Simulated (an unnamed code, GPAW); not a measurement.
# Ballistic transport through a Na chain with two Fe atoms in line, from relaxation to T(E), part 3 of 4

Aim: the conductance of a Na chain with two Fe atoms in line after relaxation, and whether geometry, basis or functional moves it most.

GPAW 26.7.0 and the unnamed code; unnamed-code plane waves; relaxation of the junction with the lead ends held (the session's first sound run).

So far, conductance (G₀): step 3 (plane-wave reference (PBE)) 0.146. Also conductance of the perfect lead (G₀): step 3 1.000.

### 4. Double-zeta polarised basis

Localised orbitals split the wire into layers that couple to their neighbours alone, which is what the Green's function method needs; double zeta with polarisation is the usual level for numbers.

This step: GPAW LCAO, PAW setups; Landauer transmission from Green's functions with principal layers (ASE), zero bias (GPAW 26.7.0).

Input file run.py:

```python
import json
import numpy as np
from ase import Atoms
from ase.transport.calculators import TransportCalculator
from gpaw import GPAW, FermiDirac
from gpaw.lcao.tools import get_lcao_hamiltonian
from scipy.linalg import eigh

# The junction with lead layers at both ends, along the third cell vector
device = Atoms(
    ['Na', 'Na', 'Na', 'Na', 'Na', 'Na', 'Na', 'Fe', 'Fe', 'Na', 'Na', 'Na', 'Na', 'Na', 'Na', 'Na'],
    positions=[
        [4.50000, 4.50000, 1.65000],
        [4.50000, 4.50000, 4.95000],
        [4.50000, 4.50000, 8.25000],
        [4.50000, 4.50000, 11.55000],
        [4.50000, 4.50000, 14.85000],
        [3.68768, 4.11191, 18.31641],
        [5.29246, 4.72607, 21.38729],
        [3.37909, 4.01134, 23.51175],
        [4.28246, 4.35088, 25.33382],
        [4.32099, 4.35370, 28.42038],
        [4.41451, 4.41621, 32.10476],
        [4.50000, 4.50000, 35.70800],
        [4.50000, 4.50000, 39.00800],
        [4.50000, 4.50000, 42.30800],
        [4.50000, 4.50000, 45.60800],
        [4.50000, 4.50000, 48.90800]],
    cell=[[9.0, 0.0, 0.0], [0.0, 9.0, 0.0], [0.0, 0.0, 50.558]],
    pbc=True,
    magmoms=[0.0, 0.0, 0.0, 0.0, 0.0, 0.0, 0.0, 3.0, 3.0, 0.0, 0.0, 0.0, 0.0, 0.0, 0.0, 0.0])

# One principal layer of the lead: the first 4 atoms of the device
lead = Atoms(
    ['Na', 'Na', 'Na', 'Na'],
    positions=[
        [4.50000, 4.50000, 1.65000],
        [4.50000, 4.50000, 4.95000],
        [4.50000, 4.50000, 8.25000],
        [4.50000, 4.50000, 11.55000]],
    cell=[[9.0, 0.0, 0.0], [0.0, 9.0, 0.0], [0.0, 0.0, 13.2]],
    pbc=True,
    magmoms=[0.0, 0.0, 0.0, 0.0])

settings = dict(mode='lcao', basis='dzp', xc='PBE', h=0.18,
                occupations=FermiDirac(0.1), maxiter=250,
                mixer=dict(beta=0.05, nmaxold=8, weight=100.0),
                convergence=dict(density=0.0001))
energies = np.arange(-2, 2 + 1e-9, 0.025)
eta = 0.0001
n1, n2 = 1, 1
# k and -k transmit alike, so half of the mesh across the current serves
mesh = [(i, j) for i in range(n1) for j in range(n2) if (i, j) <= (-i % n1, -j % n2)]
weights = np.array([1 if (i, j) == (-i % n1, -j % n2) else 2 for i, j in mesh]) / (n1 * n2)

# [... helper functions left out ...]
fermi_lead = ground_state(lead, (1, 1, 9), 'lead.txt')
fermi_device = ground_state(device, (1, 1, 2), 'device.txt')
# [... loop over the mesh left out, but for ...]
        # Shift the lead onto the potential of the device's first layer
        shift = ((H[:, 0, 0] - H0[:, 0, 0]) / S0[0, 0]).real.mean()
# [...]
kT = 8.617333e-5 * 300
bias = [0.1, 0.2, 0.5, 1.0, 1.5, 2.0]
# [... integrals and printing left out ...]
```

On the command line:

```sh
OMP_NUM_THREADS=1 OPENBLAS_NUM_THREADS=1 python run.py
```

Numbers of over 12 decimals in the logs are rounded to 6 here.

The log of the run:

```text
basis functions: device 268, principal layer 68
Fermi level: lead -2.4843 eV, device -2.3787 eV; lead shifted by -0.0006 eV
largest coupling past the next layer 4.16e-12 eV, largest misfit of the first layer 0.044 eV
  E-E_F (eV)   T up        T down      channels up  channels down
    -2.000    1.2473e-12  1.3471e-12    0.0000    0.0000
    -1.975    1.2467e-12  1.3393e-12    0.0000    0.0000
    -1.950    1.2470e-12  1.3320e-12    0.0000    0.0000
    -1.925    1.2483e-12  1.3251e-12    0.0000    0.0000
    -1.900    1.2507e-12  1.3188e-12    0.0000    0.0000
    -1.875    1.2543e-12  1.3130e-12    0.0000    0.0000
    -1.850    1.2593e-12  1.3077e-12    0.0000    0.0000
    -1.825    1.2659e-12  1.3029e-12    0.0000    0.0000
    -1.800    1.2744e-12  1.2986e-12    0.0000    0.0000
    -1.775    1.2852e-12  1.2949e-12    0.0000    0.0000
    -1.750    1.2987e-12  1.2918e-12    0.0000    0.0000
    -1.725    1.3154e-12  1.2894e-12    0.0000    0.0000
    -1.700    1.3363e-12  1.2877e-12    0.0000    0.0000
    -1.675    1.3622e-12  1.2867e-12    0.0000    0.0000
    -1.650    1.3947e-12  1.2866e-12    0.0000    0.0000
    -1.625    1.4358e-12  1.2875e-12    0.0000    0.0000
[...]
1.825    1.0308e+00  1.4833e+00    3.0000    3.0000
     1.850    1.1333e+00  1.6076e+00    3.0000    3.0000
     1.875    1.2481e+00  1.7070e+00    3.0000    3.0000
     1.900    1.3714e+00  1.8006e+00    3.0000    3.0000
     1.925    1.4959e+00  1.8952e+00    3.0000    3.0000
     1.950    1.6138e+00  1.9889e+00    3.0000    3.0000
     1.975    1.7177e+00  2.0754e+00    3.0000    3.0000
     2.000    1.8010e+00  2.1468e+00    3.0000    3.0000
conductance at 300 K: 0.60397 G0 a cell; thermopower 15.42 uV/K
current from the zero-bias T(E) at 0.1 V: 4.8144 uA
current from the zero-bias T(E) at 0.2 V: 10.205 uA
current from the zero-bias T(E) at 0.5 V: 27.927 uA
current from the zero-bias T(E) at 1.0 V: 55.738 uA
current from the zero-bias T(E) at 1.5 V: 73.697 uA
current from the zero-bias T(E) at 2.0 V: 80.981 uA
```

This step gave:

```
conductance                                    : 0.6040 G₀
largest coupling past the next principal layer : 4.16e-12 eV
largest misfit of the first principal layer    : 0.04430 eV
shift that aligns the lead                     : -6.23e-4 eV
basis functions of the junction                : 268
basis functions of a principal layer           : 68
transmission at the Fermi level, spin up       : 0.5512
transmission at the Fermi level, spin down     : 0.6834
```

Each spin. Transmission, zone mean against energy, zero at the Fermi level:

| energy (eV) | T, spin up | T, spin down |
| --- | --- | --- |
| -2.000 | 1.2e-12 | 1.3e-12 |
| -1.800 | 1.3e-12 | 1.3e-12 |
| -1.600 | 1.5e-12 | 1.3e-12 |
| -1.400 | 6.9e-12 | 1.4e-12 |
| -1.200 | 0 | 1.9e-12 |
| -1.000 | 1.9e-12 | 1.3e-11 |
| -0.800 | 0.0755 | 0.0146 |
| -0.600 | 0.340 | 0.850 |
| -0.400 | 0.660 | 0.895 |
| -0.325 | 0.696 | 0.951 |
| -0.200 | 0.643 | 0.997 |
| 0.000 | 0.551 | 0.683 |
| 0.100 | 0.543 | 0.962 |
| 0.200 | 0.535 | 0.920 |
| 0.400 | 0.472 | 0.824 |
| 0.600 | 0.369 | 0.845 |
| 0.800 | 0.129 | 0.741 |
| 1.000 | 0.0503 | 0.435 |
| 1.200 | 0.369 | 0.0130 |
| 1.400 | 0.608 | 0.0723 |
| 1.600 | 0.796 | 0.00876 |
| 1.750 | 0.947 | 0.484 |
| 1.800 | 0.933 | 1.30 |
| 2.000 | 1.80 | 2.15 |

Crossings of the lead's bands, unfolded to its shortest repeat. Open channels, zone mean against energy, zero at the Fermi level:

| energy (eV) | channels, spin up | channels, spin down |
| --- | --- | --- |
| -1.000 | 0 | 0 |
| -0.800 | 1 | 1 |
| -0.600 | 1 | 1 |
| -0.400 | 1 | 1 |
| -0.200 | 1 | 1 |
| 0.000 | 1 | 1 |
| 0.200 | 1 | 1 |
| 0.400 | 1 | 1 |
| 0.600 | 1 | 1 |
| 0.800 | 1 | 1 |
| 1.000 | 1 | 1 |
| 1.200 | 1 | 1 |
| 1.400 | 1 | 1 |
| 1.600 | 1 | 1 |
| 1.800 | 3 | 3 |
| 2.000 | 3 | 3 |

Not self-consistent under bias; the bias window is split evenly. The current through one cell, from the zero-bias transmission by bias:

| bias (V) | current through one cell, from the zero-bias transmission (μA) |
| --- | --- |
| 0.100 | 4.81 |
| 0.200 | 10.2 |
| 0.500 | 27.9 |
| 1.000 | 55.7 |
| 1.500 | 73.7 |
| 2.000 | 81.0 |

Transmission of the three most open eigenchannels against energy, zero at the Fermi level:

| energy (eV) | channel 1 up | channel 2 up | channel 3 up | channel 1 down | channel 2 down | channel 3 down |
| --- | --- | --- | --- | --- | --- | --- |
| -1.000 | 1.9e-12 | 0 | 0 | 1.3e-11 | 0 | 0 |
| -0.800 | 0.0755 | 1.5e-10 | 0 | 0.0146 | 9.5e-11 | 0 |
| -0.600 | 0.340 | 0 | 0 | 0.850 | 0 | 0 |
| -0.400 | 0.660 | 0 | 0 | 0.895 | 0 | 0 |
| -0.200 | 0.643 | 0 | 0 | 0.997 | 0 | 0 |
| 0.000 | 0.551 | 0 | 0 | 0.683 | 0 | 0 |
| 0.200 | 0.535 | 0 | 0 | 0.920 | 0 | 0 |
| 0.400 | 0.472 | 0 | 0 | 0.824 | 0 | 0 |
| 0.600 | 0.369 | 0 | 0 | 0.845 | 0 | 0 |
| 0.800 | 0.129 | 1.6e-12 | 0 | 0.741 | 0 | 0 |
| 1.000 | 0.0503 | 2.8e-12 | 0 | 0.435 | 0 | 0 |
| 1.200 | 0.369 | 0 | 0 | 0.0130 | 1.0e-11 | 0 |
| 1.400 | 0.608 | 0 | 0 | 0.0723 | 1.8e-12 | 0 |
| 1.600 | 0.796 | 0 | 0 | 0.00876 | 3.3e-12 | 0 |
| 1.800 | 0.690 | 0.131 | 0.113 | 0.863 | 0.282 | 0.152 |
| 2.000 | 0.732 | 0.545 | 0.524 | 0.870 | 0.715 | 0.563 |

Site moment by atom:

| atom | site moment (μB) |
| --- | --- |
| Na1 | 0.00 |
| Na2 | 0.00 |
| Na3 | 0.00 |
| Na4 | 0.00 |
| Na5 | 0.00 |
| Na6 | 0.00 |
| Na7 | -0.02 |
| Fe8 | 3.02 |
| Fe9 | 3.04 |
| Na10 | -0.01 |
| Na11 | 0.00 |
| Na12 | 0.00 |
| Na13 | 0.00 |
| Na14 | 0.00 |
| Na15 | 0.00 |
| Na16 | 0.00 |

At the Fermi level T is 0.617 against 0.131 in plane waves. Couplings past the next layer reach 4.2e-12 eV, small enough to drop; the matrix elements of the cell's first layer differ from the bulk lead's by up to 0.044 eV. That layer keeps its own values in the calculation, and only beyond it is the lead taken as perfect. The Fermi levels of lead and junction count from different zeros of potential, one for each periodic cell; with both set to zero, the small remaining shift is what aligns them. By hand: G = 0.6040 × 77.48 μS = 46.8 μS, a resistance of 21.4 kΩ; at 0.1 V a linear junction would pass 4.68 μA, and the integral over the bias window gives 4.81 μA.

### 5. Single-zeta polarised basis

The second zeta is dropped, the polarisation orbitals stay.

run.py, as its differences from that of step 4:

```diff
@@ -44,3 +44,3 @@
 
-settings = dict(mode='lcao', basis='dzp', xc='PBE', h=0.18,
+settings = dict(mode='lcao', basis='szp(dzp)', xc='PBE', h=0.18,
                 occupations=FermiDirac(0.1), maxiter=250,
```

The log of the run:

```text
basis functions: device 158, principal layer 40
Fermi level: lead -2.5058 eV, device -2.3436 eV; lead shifted by -0.0003 eV
largest coupling past the next layer 4.06e-12 eV, largest misfit of the first layer 0.042 eV
  E-E_F (eV)   T up        T down      channels up  channels down
    -2.000    3.3831e-12  3.1293e-12    0.0000    0.0000
    -1.975    3.4394e-12  3.1337e-12    0.0000    0.0000
    -1.950    3.5107e-12  3.1393e-12    0.0000    0.0000
[...]
1.975    2.4068e+00  1.3827e+00    3.0000    3.0000
     2.000    2.3886e+00  1.5130e+00    3.0000    3.0000
conductance at 300 K: 0.68982 G0 a cell; thermopower 4.08 uV/K
current from the zero-bias T(E) at 0.1 V: 5.3476 uA
current from the zero-bias T(E) at 0.2 V: 10.711 uA
current from the zero-bias T(E) at 0.5 V: 26.77 uA
current from the zero-bias T(E) at 1.0 V: 46.931 uA
current from the zero-bias T(E) at 1.5 V: 58.33 uA
current from the zero-bias T(E) at 2.0 V: 61.898 uA
```

Numbers from this step:

- conductance: 0.6898 G₀
- thermopower: 4.080 μV/K
- largest coupling past the next principal layer: 4.06e-12 eV
- largest misfit of the first principal layer: 0.04205 eV
- shift that aligns the lead: -3.35e-4 eV
- basis functions of the junction: 158
- basis functions of a principal layer: 40
- transmission at the Fermi level, spin up: 0.5758
- transmission at the Fermi level, spin down: 0.8017

Each spin. The transmission, zone mean by energy, zero at the Fermi level:

| energy (eV) | T, spin up | T, spin down |
| --- | --- | --- |
| -2.000 | 3.4e-12 | 3.1e-12 |
| -1.800 | 5.1e-12 | 3.2e-12 |
| -1.600 | 1.0e-12 | 3.5e-12 |
| -1.400 | 0 | 4.5e-12 |
| -1.200 | 3.7e-12 | 2.4e-11 |
| -1.000 | 6.5e-12 | 0 |
| -0.800 | 0.145 | 0.0160 |
| -0.600 | 0.403 | 0.143 |
| -0.400 | 0.727 | 0.553 |
| -0.275 | 0.787 | 0.708 |
| -0.200 | 0.769 | 0.746 |
| 0.000 | 0.576 | 0.802 |
| 0.200 | 0.412 | 0.899 |
| 0.250 | 0.388 | 0.980 |
| 0.400 | 0.318 | 0.490 |
| 0.600 | 0.112 | 0.549 |
| 0.800 | 0.0352 | 0.243 |
| 1.000 | 0.341 | 0.0743 |
| 1.200 | 0.564 | 0.629 |
| 1.400 | 0.715 | 0.930 |
| 1.425 | 0.732 | 0.939 |
| 1.575 | 0.828 | 0.490 |
| 1.600 | 0.594 | 0.357 |
| 1.700 | 0.863 | 0.0934 |
| 1.800 | 1.14 | 0.463 |
| 2.000 | 2.39 | 1.51 |

The conductance, 0.690 G₀, lies 14 % above that of the dzp run.

### 6. GPAW, sz: basis = "sz(dzp)"

The minimal basis is the cheapest rung: no second zeta and no polarisation.

run.py, as its differences from that of step 5:

```diff
@@ -44,3 +44,3 @@
 
-settings = dict(mode='lcao', basis='szp(dzp)', xc='PBE', h=0.18,
+settings = dict(mode='lcao', basis='sz(dzp)', xc='PBE', h=0.18,
                 occupations=FermiDirac(0.1), maxiter=250,
```

The log of the run:

```text
basis functions: device 110, principal layer 28
Fermi level: lead -2.4843 eV, device -2.3012 eV; lead shifted by -0.0008 eV
largest coupling past the next layer 4.26e-12 eV, largest misfit of the first layer 0.057 eV
  E-E_F (eV)   T up        T down      channels up  channels down
    -2.000    1.8948e-15  1.3562e-15    0.0000    0.0000
    -1.975    2.0084e-15  1.3661e-15    0.0000    0.0000
    -1.950    2.1622e-15  1.3778e-15    0.0000    0.0000
[...]
1.975    2.2392e+00  1.1385e+00    3.0000    3.0000
     2.000    2.1488e+00  1.2277e+00    3.0000    3.0000
conductance at 300 K: 0.72175 G0 a cell; thermopower 4.088 uV/K
current from the zero-bias T(E) at 0.1 V: 5.5929 uA
current from the zero-bias T(E) at 0.2 V: 11.19 uA
current from the zero-bias T(E) at 0.5 V: 27.945 uA
current from the zero-bias T(E) at 1.0 V: 50.042 uA
current from the zero-bias T(E) at 1.5 V: 63.994 uA
current from the zero-bias T(E) at 2.0 V: 66.487 uA
```

Numbers from this step:

- conductance: 0.7217 G₀
- thermopower: 4.088 μV/K
- largest coupling past the next principal layer: 4.26e-12 eV
- largest misfit of the first principal layer: 0.05657 eV
- shift that aligns the lead: -8.47e-4 eV
- basis functions of the junction: 110
- basis functions of a principal layer: 28
- transmission at the Fermi level, spin up: 0.6994
- transmission at the Fermi level, spin down: 0.7436

The conductance, 0.722 G₀, lies 19 % above that of the dzp run.

### 7. revPBE in the dzp basis: xc = "revPBE"

Back in the dzp basis, the functional changes from PBE to revPBE, to set the spread between functionals beside that between bases.

run.py, as its differences from that of step 6:

```diff
@@ -44,3 +44,3 @@
 
-settings = dict(mode='lcao', basis='sz(dzp)', xc='PBE', h=0.18,
+settings = dict(mode='lcao', basis='dzp', xc='revPBE', h=0.18,
                 occupations=FermiDirac(0.1), maxiter=250,
```

The log of the run:

```text
basis functions: device 268, principal layer 68
Fermi level: lead -2.3959 eV, device -2.2651 eV; lead shifted by -0.0056 eV
largest coupling past the next layer 5.77e-12 eV, largest misfit of the first layer 0.124 eV
  E-E_F (eV)   T up        T down      [channel counts left out]
    -2.000    8.2345e-13  8.1509e-08
    -1.975    8.2124e-13  4.6216e-08
    -1.950    8.1971e-13  2.7790e-08
[...]
1.975    1.6807e+00  2.1208e+00
     2.000    1.6997e+00  2.1734e+00
conductance at 300 K: 0.28771 G0 a cell; thermopower -17.41 uV/K
current from the zero-bias T(E) at 0.1 V: 2.4116 uA
current from the zero-bias T(E) at 0.2 V: 5.5561 uA
current from the zero-bias T(E) at 0.5 V: 17.147 uA
current from the zero-bias T(E) at 1.0 V: 39.06 uA
current from the zero-bias T(E) at 1.5 V: 54.373 uA
current from the zero-bias T(E) at 2.0 V: 61.308 uA
```

Numbers from this step:

```
conductance                                    : 0.2877 G₀
largest coupling past the next principal layer : 5.77e-12 eV
largest misfit of the first principal layer    : 0.1239 eV
shift that aligns the lead                     : -0.005609 eV
basis functions of the junction                : 268
basis functions of a principal layer           : 68
transmission at the Fermi level, spin up       : 0.1268
transmission at the Fermi level, spin down     : 0.3592
```

Each spin. Table of transmission, zone mean by energy, zero at the Fermi level:

| energy (eV) | T, spin up | T, spin down |
| --- | --- | --- |
| -2.000 | 0 | 8.2e-8 |
| -1.900 | 0 | 1.1e-8 |
| -1.800 | 0 | 2.7e-9 |
| -1.700 | 0 | 8.7e-10 |
| -1.600 | 1.0e-12 | 3.6e-10 |
| -1.500 | 1.7e-12 | 1.9e-10 |
| -1.400 | 4.4e-12 | 1.3e-10 |
| -1.300 | 0 | 1.2e-10 |
| -1.200 | 0 | 1.5e-10 |
| -1.100 | 0 | 4.0e-10 |
| -1.000 | 1.3e-12 | 4.6e-9 |
| -0.900 | 7.9e-12 | 3.6e-10 |
| -0.800 | 0.0350 | 1.4e-6 |
| -0.700 | 0.263 | 9.4e-4 |
| -0.600 | 0.221 | 0.306 |
| -0.500 | 0.498 | 0.317 |
| -0.400 | 0.849 | 0.511 |
| -0.350 | 0.651 | 0.957 |
| -0.300 | 0.342 | 0.749 |
| -0.200 | 0.106 | 0.459 |
| -0.100 | 0.0784 | 0.548 |
| 0.000 | 0.127 | 0.359 |
| 0.100 | 0.350 | 0.949 |
| 0.125 | 0.444 | 0.952 |
| 0.200 | 0.667 | 0.782 |
| 0.300 | 0.770 | 0.501 |
| 0.400 | 0.594 | 0.438 |
| 0.500 | 0.346 | 0.581 |
| 0.600 | 0.265 | 0.895 |
| 0.700 | 0.246 | 0.946 |
| 0.800 | 0.146 | 0.868 |
| 0.900 | 0.00456 | 0.529 |
| 1.000 | 0.0531 | 0.234 |
| 1.100 | 0.179 | 0.0471 |
| 1.200 | 0.346 | 0.141 |
| 1.300 | 0.536 | 0.435 |
| 1.400 | 0.682 | 0.0736 |
| 1.500 | 0.771 | 8.6e-4 |
| 1.600 | 0.836 | 0.00570 |
| 1.700 | 0.943 | 0.113 |
| 1.800 | 1.04 | 1.80 |
| 1.900 | 1.52 | 1.98 |
| 2.000 | 1.70 | 2.17 |

The conductance, 0.288 G₀, lies 52 % below that of the dzp run. One computed point stands apart from its neighbours (T = 0.0839 at 0.025 eV, between 0.243 and 0.442), which enters the thermal average.

### 8. Without the relaxation: geometry = "as built"

The dzp basis with PBE on the structure as first built shows what the relaxation was worth.

run.py, as its differences from that of step 7:

```diff
@@ -17,8 +17,8 @@
         [4.50000, 4.50000, 14.85000],
-        [3.68768, 4.11191, 18.31641],
-        [5.29246, 4.72607, 21.38729],
-        [3.37909, 4.01134, 23.51175],
-        [4.28246, 4.35088, 25.33382],
-        [4.32099, 4.35370, 28.42038],
-        [4.41451, 4.41621, 32.10476],
+        [4.50000, 4.50000, 18.15000],
+        [4.50000, 4.50000, 21.45000],
+        [4.50000, 4.50000, 24.14900],
+        [4.50000, 4.50000, 26.40900],
+        [4.50000, 4.50000, 29.10800],
+        [4.50000, 4.50000, 32.40800],
         [4.50000, 4.50000, 35.70800],
@@ -44,3 +44,3 @@
 
-settings = dict(mode='lcao', basis='dzp', xc='revPBE', h=0.18,
+settings = dict(mode='lcao', basis='dzp', xc='PBE', h=0.18,
                 occupations=FermiDirac(0.1), maxiter=250,
```

The log of the run:

```text
basis functions: device 268, principal layer 68
Fermi level: lead -2.4843 eV, device -2.4261 eV; lead shifted by 0.0007 eV
largest coupling past the next layer 4.16e-12 eV, largest misfit of the first layer 0.039 eV
  E-E_F (eV)   T up        T down      channels up  channels down
    -2.000    3.4296e-11  2.9501e-11    0.0000    0.0000
    -1.975    3.4433e-11  2.9437e-11    0.0000    0.0000
    -1.950    3.4614e-11  2.9373e-11    0.0000    0.0000
[...]
1.975    2.1281e+00  2.4278e+00    3.0000    3.0000
     2.000    2.0831e+00  2.4034e+00    3.0000    3.0000
conductance at 300 K: 0.69067 G0 a cell; thermopower -0.3515 uV/K
current from the zero-bias T(E) at 0.1 V: 5.3482 uA
current from the zero-bias T(E) at 0.2 V: 10.678 uA
current from the zero-bias T(E) at 0.5 V: 26.362 uA
current from the zero-bias T(E) at 1.0 V: 50.423 uA
current from the zero-bias T(E) at 1.5 V: 72.145 uA
current from the zero-bias T(E) at 2.0 V: 85.476 uA
```

This step gave:

| Property | Result |
| --- | --- |
| conductance | 0.6907 G₀ |
| largest coupling past the next principal layer | 4.16e-12 eV |
| largest misfit of the first principal layer | 0.03935 eV |
| shift that aligns the lead | 7.07e-4 eV |
| transmission at the Fermi level, spin up | 0.5375 |
| transmission at the Fermi level, spin down | 0.8460 |

Each spin. The transmission, zone mean by energy, zero at the Fermi level:

| energy (eV) | T, spin up | T, spin down |
| --- | --- | --- |
| -2.000 | 3.4e-11 | 3.0e-11 |
| -1.800 | 3.9e-11 | 2.9e-11 |
| -1.600 | 2.7e-11 | 2.9e-11 |
| -1.400 | 3.9e-11 | 2.8e-11 |
| -1.200 | 3.9e-11 | 2.9e-11 |
| -1.000 | 2.0e-11 | 1.5e-10 |
| -0.800 | 0.0600 | 0.196 |
| -0.600 | 0.324 | 0.649 |
| -0.400 | 0.446 | 0.871 |
| -0.200 | 0.533 | 0.787 |
| 0.000 | 0.538 | 0.846 |
| 0.050 | 0.534 | 0.850 |
| 0.200 | 0.540 | 0.831 |
| 0.400 | 0.590 | 0.770 |
| 0.600 | 0.648 | 0.718 |
| 0.800 | 0.692 | 0.649 |
| 1.000 | 0.734 | 0.370 |
| 1.200 | 0.768 | 0.546 |
| 1.400 | 0.784 | 0.998 |
| 1.600 | 0.778 | 0.964 |
| 1.800 | 2.23 | 1.87 |
| 1.850 | 2.26 | 2.26 |
| 2.000 | 2.08 | 2.40 |

The conductance, 0.691 G₀, lies 14 % above that of the dzp run.

### 9. Cost and result by level

Times are wall times on the hardware named with each run. Results by setting:

| no. | run | conductance (G₀) | time | memory (GiB) |
| --- | --- | --- | --- | --- |
| 1 | pw PBE | 0.1457 | 12 min | 6.8 |
| 2 | dzp | 0.6040 | – | – |
| 3 | szp | 0.6898 | – | – |
| 4 | sz | 0.7217 | – | – |
| 5 | dzp revPBE | 0.2877 | – | – |
| 6 | asbuilt | 0.6907 | – | – |

(Continued in part 4 of 4.)

[Logs are printed without paths, hosts, clocks, repeated set-up lines and the standing remarks that a program may print on its own settings, such as how far it seeks lower states.]

[Hosts, paths, dates, database ids (printed as entryN), source tags and the programs' standing remarks are cut or masked in the printed files.]
